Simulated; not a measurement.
# What KCaF3 (model cell, started as cubic perovskite with Ca in the octahedra) distorts into

Aim: this structure of KCaF3 (model cell, started as cubic perovskite with Ca in the octahedra) is to be tested for unstable modes, and one is followed downhill.

Program: an electronic-structure code. Level of theory: DFT LDA, scalar-relativistic, plane waves, PAW. Results are calculated unless marked as measured.

The structure was built from a prototype and need not be the compound's stable phase.

## (1) Starting point

Symmetry: Pm-3m, No. 221, cubic system. The conventional cell has a = 4.321 Å, b = 4.321 Å, c = 4.321 Å, α = 90.00°, β = 90.00°, γ = 90.00°. K has 12 F at 3.06 Å nearest. Ca has 6 F at 2.16 Å nearest. Nearest to F lie 2 Ca at 2.16 Å and 4 K at 3.06 Å. Farther neighbours and most contacts between anions are not listed.

Coordinates:

```cif
data_structure
_symmetry_space_group_name_H-M 'P 1'
_symmetry_Int_Tables_number 1
_cell_length_a 4.3207
_cell_length_b 4.3207
_cell_length_c 4.3207
_cell_angle_alpha 90.000
_cell_angle_beta 90.000
_cell_angle_gamma 90.000
_cell_volume 80.66
loop_
_atom_site_label
_atom_site_type_symbol
_atom_site_fract_x
_atom_site_fract_y
_atom_site_fract_z
_atom_site_occupancy
K1 K 0.00000 0.00000 0.00000 1
Ca2 Ca 0.50000 0.50000 0.50000 1
F3 F 0.50000 0.50000 0.00000 1
F4 F 0.50000 0.00000 0.50000 1
F5 F 0.00000 0.50000 0.50000 1
```

## (2) Phonons on a q mesh

The cell comes from relaxations at this level that are not shown. Stability and thermal properties need the whole zone. Linear response on a 4×4×4 q mesh gives force constants as far as a supercell of that size would, and the tensors from the zone-centre run are typed in so that the long-range dipole term is interpolated apart.

Input file input.yaml:

```yaml
crystal:
  lattice:
    - [4.3207109843, 0.0, 0.0]
    - [0.0, 4.3207109843, 0.0]
    - [0.0, 0.0, 4.3207109843]
  atoms:
    - { symbol: K, position: [0.0, 0.0, 0.0] }
    - { symbol: Ca, position: [0.5, 0.5, 0.5] }
    - { symbol: F, position: [0.5, 0.5, 0.0] }
    - { symbol: F, position: [0.5, 0.0, 0.5] }
    - { symbol: F, position: [0.0, 0.5, 0.5] }
kpoints:
  mp_grid: { grid: [8, 8, 8] }
hamiltonian:
  xc: lda
scf:
  occupations: { method: fixed }
output:
  eigenvalues: true
phonons:
  method: dfpt
  qmesh: [4, 4, 4]
  temperatures: { t_max: 1000, t_step: 50 }
  qpath:
    path:
      - [[0.0, 0.0, 0.0], [0.0, 0.5, 0.0], [0.5, 0.5, 0.0], [0.0, 0.0, 0.0], [0.5, 0.5, 0.5], [0.0, 0.5, 0.0]]
      - [[0.5, 0.5, 0.5], [0.5, 0.5, 0.0]]
    npoints: 10
  non_analytic_term:
    high_frequency_dielectric_tensor: [[2.1384, 0.0, 0.0], [0.0, 2.1384, 0.0], [0.0, 0.0, 2.1384]]
    born_effective_charges:
      - { species: K, tensor: [[1.1867, 0.0, 0.0], [0.0, 1.1867, 0.0], [0.0, 0.0, 1.1867]] }
      - { species: Ca, tensor: [[2.343, 0.0, 0.0], [0.0, 2.343, 0.0], [0.0, 0.0, 2.343]] }
      - { species: F, tensor: [[-0.9112, 0.0, 0.0], [0.0, -0.9112, 0.0], [0.0, 0.0, -1.7073]] }
      - { species: F, tensor: [[-0.9112, 0.0, 0.0], [0.0, -1.7073, 0.0], [0.0, 0.0, -0.9112]] }
      - { species: F, tensor: [[-1.7073, 0.0, 0.0], [0.0, -0.9112, 0.0], [0.0, 0.0, -0.9112]] }
    source: "zone-centre run at this cell"
```

Command:

```console
dft run input.yaml --threads 4 --pin off --max-ram 14336MiB --backend cpu --events-out ev --progress --plain --runs-dir out
```

Numbers of over 12 decimals in the logs are rounded to 6 here.

The log of the run:

```text
Engine: dft, aarch64-unknown-linux-gnu
Pseudopotentials: kind: paw
Pseudopotential: K, paw, valence charge 9, recommended cutoff 420 eV (normal), K.paw
Pseudopotential: Ca, paw, valence charge 10, recommended cutoff 420 eV (normal), Ca.paw
Pseudopotential: F, paw, valence charge 7, recommended cutoff 420 eV (normal), F.paw
Functional definition: SPW92
  exchange = slater_x
  correlation = pw_c
Crystal: 5 atoms, lattice volume = 80.661 Å³
Basis set: ecut = 420 eV, 1575 PW (Γ), exchange–correlation on 60×60×60 points (8 copies of the dense FFT grid, shifted against one another)
Bands: 25, of which v1, the nominal top of the filled ones, is band 20 counted from 1 (19 counted from 0)
Symmetry: 48 space group operations
k-points: 35 of 512
Non-local potential: K, projectors of the file, l = 0: 3, l = 1: 2, l = 2: 2
Non-local potential: Ca, projectors of the file, l = 0: 3, l = 1: 2, l = 2: 2
Non-local potential: F, projectors of the file, l = 0: 2, l = 1: 2, l = 2: 1
PAW form: soft (Blöchl's): semilocal exchange-correlation on the pseudo side does not see the compensation charge
PAW frozen core: K, regenerated for the run's functional, and the local potential with it (the file was generated under x = pbe(κ = 0.804, μ = 0.219515), c = pbe(β = 0.066725))
PAW frozen core: Ca, regenerated for the run's functional, and the local potential with it (the file was generated under x = pbe(κ = 0.804, μ = 0.219515), c = pbe(β = 0.066725))
PAW frozen core: F, regenerated for the run's functional, and the local potential with it (the file was generated under x = pbe(κ = 0.804, μ = 0.219515), c = pbe(β = 0.066725))
PAW one-centre angular grid: K, 110 points (default); XC on 64 Gauss nodes
PAW one-centre angular grid: Ca, 110 points (default); XC on 64 Gauss nodes
PAW one-centre angular grid: F, 110 points (default); XC on 64 Gauss nodes
Initial density: superposition of atomic densities (neutral atoms: chi_scale 0, normalization atom), corrected by the library's trained network
Initial wavefunctions: pseudopotential atomic-orbital guess
Functional: x = slater, c = lda
SCF iter   1: F=—  HF=-5659.179344 eV  |F-HF|=—  |Δ(HF+E_count)|=         —  Δρ=1.76e-2  dr2=1.82e-1  ethr=1.77e-3  ⟨swp⟩=4.9  Hψ=3515  notcnv=0  defer=71
preconditioner: auto → Resta (q_TF=auto, 2.427 Å⁻¹)  ε∞=3.0  [insulator: Δε(μ)=6.017 eV  Ē_g=18.187 eV  n_scr=18 (ndim 8)  ℏωp=25.5 eV  f_vac=0.081  ε∞_Penn≈3.0]
SCF iter   2: F=—  HF=-5659.130656 eV  |F-HF|=—  |Δ(HF+E_count)|=   4.87e-2  Δρ=5.79e-3  dr2=9.38e-3  ethr=4.55e-4  ⟨swp⟩=2.1  Hψ=1670  notcnv=0  defer=80
SCF iter   3: F=—  HF=-5659.127930 eV  |F-HF|=—  |Δ(HF+E_count)|=   2.73e-3  Δρ=2.15e-3  dr2=2.10e-3  ethr=2.35e-5  ⟨swp⟩=2.1  Hψ=1338  notcnv=0  defer=97
SCF iter   4: F=—  HF=-5659.127330 eV  |F-HF|=—  |Δ(HF+E_count)|=   5.99e-4  Δρ=3.80e-4  dr2=8.17e-5  ethr=5.26e-6  ⟨swp⟩=3.1  Hψ=1526  notcnv=0  defer=99
SCF iter   5: F=—  HF=-5659.127320 eV  |F-HF|=—  |Δ(HF+E_count)|=   1.06e-5  Δρ=4.12e-5  dr2=1.34e-6  ethr=2.04e-7  ⟨swp⟩=2.0  Hψ=1518  notcnv=0  defer=80
SCF iter   6: F=—  HF=-5659.127319 eV  |F-HF|=—  |Δ(HF+E_count)|=   8.58e-7  Δρ=4.61e-6  dr2=2.55e-8  ethr=3.35e-9  ⟨swp⟩=2.2  Hψ=1398  notcnv=0  defer=48
SCF iter   7: F=—  HF=-5659.127319 eV  |F-HF|=—  |Δ(HF+E_count)|=   2.07e-9  Δρ=1.01e-6  dr2=1.51e-9  ethr=6.37e-11  ⟨swp⟩=2.9  Hψ=1608  notcnv=0  defer=48
SCF iter   8: F=—  HF=-5659.127319 eV  |F-HF|=—  |Δ(HF+E_count)|=  1.82e-10  Δρ=3.25e-7  dr2=5.63e-11  ethr=3.77e-12  ⟨swp⟩=2.0  Hψ=1242  notcnv=0  defer=48
SCF iter   9: F=-5659.127319 eV  HF=-5659.127319 eV  |F-HF|=0.00e0  |Δ(HF+E_count)|=  3.64e-12  Δρ=3.32e-8  dr2=6.85e-13  ethr=1.00e-12  ⟨swp⟩=11.6  Hψ=5821  notcnv=0
SCF 1 converged in 9 iterations: F = -5659.127319 eV  dr2 = 6.85e-13
  greatest PAW one-centre occupation: 0.996 electrons in one spin orbital (limit 2), on the Ca atom at site 1 (counted from 0), in its partial waves of l = 0
NSCF: frozen V_eff on 35 k-points
NSCF: frozen V_eff on 125 k-points
DFPT response loops at q = (0, 0, 0) (fractional): preconditioner auto → none (the input reference at scf.mixing.eps_inf says where Resta's filter doesn't serve); β = 0.50; Broyden in place of MSR1
NSCF: frozen V_eff on 400 k-points
DFPT response loops at q = (0, 0, 0.25) (fractional): mixed as the last ones told, above
NSCF: frozen V_eff on 250 k-points
DFPT response loops at q = (0, 0, -0.5) (fractional): preconditioner auto → Resta (q_TF=auto, 2.427 Å⁻¹)  ε∞=3.1 (no band partly filled); β = 1.00, the filter's whole step (`scf.mixing.beta` (0.50) is not read by the response loops at its default; to damp them type it under 1.00, their step now; it binds the ground state too); Broyden in place of MSR1
NSCF: frozen V_eff on 640 k-points
DFPT response loops at q = (0, 0.25, 0.25) (fractional): preconditioner auto → none (the input reference at scf.mixing.eps_inf says where Resta's filter doesn't serve); β = 0.50; Broyden in place of MSR1
NSCF: frozen V_eff on 400 k-points
DFPT response loops at q = (0, 0.25, -0.5) (fractional): mixed as the last ones told, above
NSCF: frozen V_eff on 250 k-points
DFPT response loops at q = (0, -0.5, -0.5) (fractional): mixed as the last ones told, above
NSCF: frozen V_eff on 1024 k-points
DFPT response loops at q = (0.25, 0.25, 0.25) (fractional): mixed as the last ones told, above
NSCF: frozen V_eff on 640 k-points
DFPT response loops at q = (0.25, 0.25, -0.5) (fractional): mixed as the last ones told, above
NSCF: frozen V_eff on 400 k-points
DFPT response loops at q = (0.25, -0.5, -0.5) (fractional): mixed as the last ones told, above
NSCF: frozen V_eff on 250 k-points
DFPT response loops at q = (-0.5, -0.5, -0.5) (fractional): mixed as the last ones told, above
SCF converged after 9 iterations
Free energy (F): -5659.127319 eV
Harris-Foulkes:  -5659.127319 eV  (|F-HF|=0.00e0)
Internal energy: -5659.127319 eV  (E = F + TS)
E sigma→0 (E₀):  -5659.127319 eV
Fermi energy:    1.544479 eV
--- Per-component energies (eV) ---
  E_band       = -338.338126
  E_kinetic    = 1151.599570
  E_local      = -3106.111503  (includes V_loc(G=0)·N_el)
  E_nonlocal   = 309.725861
  E_hartree    = 1122.011109
  E_xc         = -504.815399
  E_vxc        = -639.907548  (∫ρ·V_xc dr)
  E_paw        = -2121.684986  (= ΣΔE_a)
  E_vpaw       = -297.672764  (= ΣTr[D̂ρ^β])
  E_aug_tail   = 0.006043  (compensation charges beyond the density's cutoff)
  E_ewald      = -2510.738434
  E_core_change = 0.880421  (= ΣΔE_core)
  E_smearing   = -0.000000  (= −TS)
  E_closure    = -0.000000  (closes the sum)
  Σ components = -5659.127319   (vs F -5659.127319, Δ=0.00e0)
--- Band table (eV; the first three rows and the last of 35) ---
  k-point 0: bands = [... 16 lower, 1.0821, 1.4414, 1.4414, 1.4414, 7.8552, 10.5977, 10.5977, 10.5977, ... 1 higher]
  k-point 1: bands = [... 16 lower, 1.0569, 1.2526, 1.4280, 1.4280, 8.0789, 10.6541, 10.7237, 10.7237, ... 1 higher]
  k-point 2: bands = [... 16 lower, 0.9689, 0.9977, 1.4003, 1.4003, 8.6751, 10.8053, 11.0047, 11.0535, ... 1 higher]
  k-point 34: bands = [... 16 lower, 0.0520, 1.5445, 1.5445, 1.5445, 11.4399, 11.4399, 11.4399, 12.1453, ... 1 higher]
--- Phonons (Γ-DFPT): 4 representative perturbations + reference (Σ response iterations 12) ---
  ASR residual: 1.290e-5 → 0.000e0 eV/Å²; symmetrization residual: 3.597e-6 eV/Å²
  ASR residual per site (eV/Å²): 1.11e-5 1.29e-5 6.21e-6 6.21e-6 6.21e-6
  Γ frequencies (cm⁻¹): -65.61 -65.61 -65.61 -14.95 -14.95 -14.95 0.00 0.00 0.00 173.75 173.75 173.75 471.51 471.51 471.51
--- Phonons (arbitrary-q DFPT): 10 irreducible q on the 4×4×4 mesh ---
  q = [0.0000, 0.0000, 0.0000] (star 1, of the zone-centre solve; hermiticity 6.27e-7, symmetrization 5.91e-13): -65.61 -65.61 -65.61 -14.95 -14.95 -14.95 -0.00 -0.00 0.00 173.75 173.75 173.75 471.51 471.51 471.51
  q = [0.0000, 0.0000, 0.2500] (star 6, 9 solved perturbations in 1560 linear systems a pass and spin channel, the states on 200 of 512 k-point pairs; hermiticity 7.35e-7, symmetrization 1.26e-13): -59.33 -59.33 -18.70 -18.70 36.36 64.12 64.12 92.84 139.47 163.41 163.41 274.80 471.33 471.33 532.46
  q = [0.0000, 0.0000, -0.5000] (star 3, 9 solved perturbations in 975 linear systems a pass and spin channel, the states on 125 of 512 k-point pairs; hermiticity 4.32e-7, symmetrization 1.98e-13): -50.14 -50.14 -28.18 -28.18 53.21 102.21 102.21 112.69 145.22 145.22 148.80 366.33 471.15 471.15 487.63
  q = [0.0000, 0.2500, 0.2500] (star 12, 9 solved perturbations in 2460 linear systems a pass and spin channel, the states on 320 of 512 k-point pairs; hermiticity 6.12e-7, symmetrization 2.90e-14): -78.21 -59.83 -49.86 25.13 58.35 59.42 99.89 112.70 154.10 154.26 251.52 271.00 457.18 471.15 536.12
  q = [0.0000, 0.2500, -0.5000] (star 12, 15 solved perturbations on 200 of 512 k-point pairs; hermiticity 4.30e-7, symmetrization 1.06e-14): -88.43 -55.42 -45.47 -33.26 49.84 94.93 114.27 122.27 138.00 176.94 249.26 353.13 444.48 470.97 513.91
  q = [0.0000, -0.5000, -0.5000] (star 3, 9 solved perturbations in 975 linear systems a pass and spin channel, the states on 125 of 512 k-point pairs; hermiticity 4.87e-7, symmetrization 4.11e-14): -111.33 -71.15 -71.15 30.04 83.53 83.53 125.60 129.42 129.42 197.73 340.02 340.02 428.07 470.79 507.92
  q = [0.2500, 0.2500, 0.2500] (star 8, 4 solved perturbations in 1376 linear systems a pass and spin channel, the states on 512 of 512 k-point pairs; hermiticity 3.91e-7, symmetrization 6.67e-14): -79.54 -72.15 -72.15 -30.73 -30.73 57.89 141.40 141.40 160.77 244.20 244.20 267.64 456.92 456.92 541.06
  q = [0.2500, 0.2500, -0.5000] (star 12, 9 solved perturbations in 2460 linear systems a pass and spin channel, the states on 320 of 512 k-point pairs; hermiticity 3.61e-7, symmetrization 1.19e-13): -92.07 -83.05 -66.46 -47.40 -35.25 42.78 148.70 165.46 180.34 234.80 249.11 343.32 440.07 456.66 528.04
  q = [0.2500, -0.5000, -0.5000] (star 6, 9 solved perturbations in 1560 linear systems a pass and spin channel, the states on 200 of 512 k-point pairs; hermiticity 3.12e-7, symmetrization 2.82e-13): -111.98 -88.01 -88.01 -39.69 -39.69 -25.89 172.37 172.37 195.54 233.63 333.24 333.24 427.93 449.16 524.22
  q = [-0.5000, -0.5000, -0.5000] (star 1, 4 solved perturbations in 350 linear systems a pass and spin channel, the states on 125 of 512 k-point pairs; hermiticity 1.03e-7, symmetrization 1.68e-13): -112.62 -112.62 -112.62 -49.13 -49.13 -49.13 193.81 193.81 193.81 325.95 325.95 325.95 427.79 427.79 523.08
  sum rule: each row above includes the acoustic sum rule's correction from the zone centre's row sums; it moved no ω² by more than (0.30 cm⁻¹)²
  mesh force constants: q→R imaginary residual 7.55e-19; ASR residual 1.290e-5 → 0.000e0 eV/Å²; symmetrization residual 1.066e-14 eV/Å²
  interpolated dispersion: 63 rows × 15 modes
  density of states and harmonic sums: on the 16×16×16 q-mesh, interpolated from the force constants of a 4×4×4 supercell (with the dipole–dipole term of supplied tensors)
  largest difference from the sums on the solved wave vectors: F 9.69e-2 eV, S 1.21e-4 and C_V 2.38e-5 eV/K
  zero-point energy: 0.167737 eV/cell   skipped modes (ω ≤ 0): 686, of them read as no rigid motion or as one in doubt: 683 (4.098e0 modes/cell left out, lowest -112.62 cm⁻¹)   left out of the sums: 2.73e-1 of the cell's modes: C_V's classical limit lies that fraction below 3 k_B per atom; for a crystal, a wire or a layer, F and S can be off by more, and a phonons.interpolated_qmesh denser along its periods is the remedy for the sampling
```

Elapsed: 12 min, on 4 threads of Arm Neoverse V1, shared host; peak memory 2.4 GiB.

Numbers from this step:

* gap on the k-mesh: 6.311 eV
* volume per atom: 16.13 Å³
* sum-rule residual before enforcement: 1.29e-5 eV/Å²
* lowest frequency on the path: -112.6 cm⁻¹
* point group: m-3m
* highest frequency on the path or at a solved wavevector: 555.6 cm⁻¹
* highest optical mode at the zone centre (no LO-TO term): 471.5 cm⁻¹
* lowest optical zone-centre mode: -65.61 cm⁻¹
* lowest mode on the q mesh (acoustic modes at Γ apart): -112.6 cm⁻¹

Frequencies (cm⁻¹) solved at each irreducible wavevector; negative means imaginary. Frequencies by wavevector, by row:

| q in reciprocal lattice units | star | mode 1 | mode 2 | mode 3 | mode 4 | mode 13 | mode 14 | mode 15 |
| --- | --- | --- | --- | --- | --- | --- | --- | --- |
| 0 0 0 | 1 | -65.6 | -65.6 | -65.6 | -14.9 | 471.5 | 471.5 | 471.5 |
| 0 0 0.25 | 6 | -59.3 | -59.3 | -18.7 | -18.7 | 471.3 | 471.3 | 532.5 |
| 0 0 -0.5 | 3 | -50.1 | -50.1 | -28.2 | -28.2 | 471.1 | 471.1 | 487.6 |
| 0 0.25 0.25 | 12 | -78.2 | -59.8 | -49.9 | 25.1 | 457.2 | 471.1 | 536.1 |
| 0 0.25 -0.5 | 12 | -88.4 | -55.4 | -45.5 | -33.3 | 444.5 | 471 | 513.9 |
| 0 -0.5 -0.5 | 3 | -111.3 | -71.2 | -71.2 | 30 | 428.1 | 470.8 | 507.9 |
| 0.25 0.25 0.25 | 8 | -79.5 | -72.2 | -72.2 | -30.7 | 456.9 | 456.9 | 541.1 |
| 0.25 0.25 -0.5 | 12 | -92.1 | -83 | -66.5 | -47.4 | 440.1 | 456.7 | 528 |
| 0.25 -0.5 -0.5 | 6 | -112 | -88 | -88 | -39.7 | 427.9 | 449.2 | 524.2 |
| -0.5 -0.5 -0.5 | 1 | -112.6 | -112.6 | -112.6 | -49.1 | 427.8 | 427.8 | 523.1 |

Interpolated from a 4×4×4 q mesh, with the LO-TO term (at Γ the limit along the path; where Γ stands inside the path, tables give the limit on arrival). Phonon branches along the path, in cm⁻¹:

| point | branch 1 | branch 2 | branch 3 | branch 4 | branch 12 | branch 13 | branch 14 | branch 15 |
| --- | --- | --- | --- | --- | --- | --- | --- | --- |
| Γ | -66 | -66 | -15 | -15 | 212 | 472 | 472 | 556 |
| halfway | -59 | -59 | -19 | -19 | 275 | 471 | 471 | 532 |
| X | -50 | -50 | -28 | -28 | 366 | 471 | 471 | 488 |
| halfway | -88 | -55 | -46 | -33 | 353 | 444 | 471 | 514 |
| M | -111 | -71 | -71 | 30 | 340 | 428 | 471 | 508 |
| halfway | -78 | -60 | -50 | 25 | 271 | 457 | 471 | 536 |
| Γ | -66 | -66 | -15 | -15 | 212 | 472 | 472 | 556 |
| halfway | -80 | -72 | -72 | -31 | 268 | 457 | 457 | 541 |
| R | -113 | -113 | -113 | -49 | 326 | 428 | 428 | 523 |
| halfway | -92 | -83 | -66 | -47 | 343 | 440 | 457 | 528 |
| X | -50 | -50 | -28 | -28 | 366 | 471 | 471 | 488 |
| jump to R | -113 | -113 | -113 | -49 | 326 | 428 | 428 | 523 |
| halfway | -112 | -88 | -88 | -40 | 333 | 428 | 449 | 524 |
| M | -111 | -71 | -71 | 30 | 340 | 428 | 471 | 508 |

Symmetry leaves 10 wavevectors to solve. The lowest mode among them, the acoustic zeros apart, lies at q = (-0.5, -0.5, -0.5) and is imaginary, 112.6i cm⁻¹, so the energy falls along it.

## (3) The mode frozen in, largest atomic shift 0 Å

The mode followed lies at q = (0, -0.5, -0.5) with frequency 111.3i cm⁻¹, one of the unstable modes though not the softest. At small amplitude the distorted cell has space group no. 127 by a symmetry search on the positions. The undistorted cell that holds it gives the zero of energy on the same k mesh.

System of this step: KCaF3 (model cell, started as cubic perovskite with Ca in the octahedra). The structure is cubic, space group Pm-3m (No. 221). The conventional cell has a = 4.321 Å, b = 4.321 Å, c = 4.321 Å, α = 90.00°, β = 90.00°, γ = 90.00°. Nearest to K lie 12 F at 3.06 Å. Ca has 6 F at 2.16 Å nearest. Nearest to F lie 2 Ca at 2.16 Å and 4 K at 3.06 Å. Nearest to F lie 2 Ca at 2.16 Å and 4 K at 3.06 Å. Farther neighbours and most contacts between anions are not listed.

Input file input.yaml:

```yaml
crystal:
  lattice:
    - [-4.3207109843, 0.0, 0.0]
    - [0.0, -4.3207109843, -4.3207109843]
    - [0.0, -4.3207109843, 4.3207109843]
  atoms:
    - { symbol: K, position: [0.0, 0.0, 0.0] }
    - { symbol: K, position: [0.0, 0.5, 0.5] }
    - { symbol: Ca, position: [0.5, 0.0, 0.5] }
    - { symbol: Ca, position: [0.5, 0.5, 0.0] }
    - { symbol: F, position: [0.5, 0.75, 0.75] }
    - { symbol: F, position: [0.5, 0.25, 0.25] }
    - { symbol: F, position: [0.5, 0.75, 0.25] }
    - { symbol: F, position: [0.5, 0.25, 0.75] }
    - { symbol: F, position: [1.0, 0.0, 0.5] }
    - { symbol: F, position: [1.0, 0.5, 0.0] }
kpoints:
  mp_grid: { grid: [6, 4, 4] }
hamiltonian:
  xc: lda
scf:
  occupations: { method: gaussian, width: 0.02 }
output:
  forces: true
  stress: true
  eigenvalues: true
```

The log of the run:

```text
[...]
Crystal: 10 atoms, lattice volume = 161.323 Å³
Basis set: ecut = 420 eV, 3171 PW (Γ)
Bands: 50, of which v1, the nominal top of the filled ones, is band 40 counted from 1 (39 counted from 0)
Symmetry: 32 space group operations
[...]
k-points: 24 of 96
[...]
k-point 0: bands = [... 36 lower, 1.4415, 1.4415, 1.4415, 1.5312, 7.8553, 10.5978, 10.5978, 10.5978, ... 5 higher]
  k-point 1: bands = [... 36 lower, 1.2485, 1.2972, 1.4126, 1.4474, 8.2913, 10.5959, 10.7138, 10.8375, ... 5 higher]
  k-point 2: bands = [... 36 lower, 1.2723, 1.2723, 1.3362, 1.3362, 9.3663, 9.3663, 10.9867, 10.9867, ... 5 higher]
  k-point 23: bands = [... 36 lower, 1.2074, 1.2074, 1.5312, 1.5312, 11.1046, 11.1046, 11.3493, 11.3493, ... 5 higher]
[key lines of the parts left out:]
SCF converged after 7 iterations
Free energy (F): -11318.254749 eV
Fermi energy:    4.699944 eV
P = ⅓ Tr σ = -0.0059 GPa (-0.059 kbar)
```

It took 3.4 s on 4 threads; peak memory 0.53 GiB; 12 s of CPU time.

Numbers from this step:

```yaml
pressure: -0.005892 GPa
energy_from_the_undistorted_cell: 0 meV/atom
```

At this level the gap is 6.31 eV on the k-mesh of the self-consistent run, which can miss the band edges.

[end of part 1 of 3]

[Logs are printed without paths, hosts, clocks, repeated set-up lines and the standing remarks that a program may print on its own settings, such as how far it seeks lower states.]

[Hosts, paths, dates, database ids (printed as entryN), source tags and the programs' standing remarks are cut or masked in the printed files.]
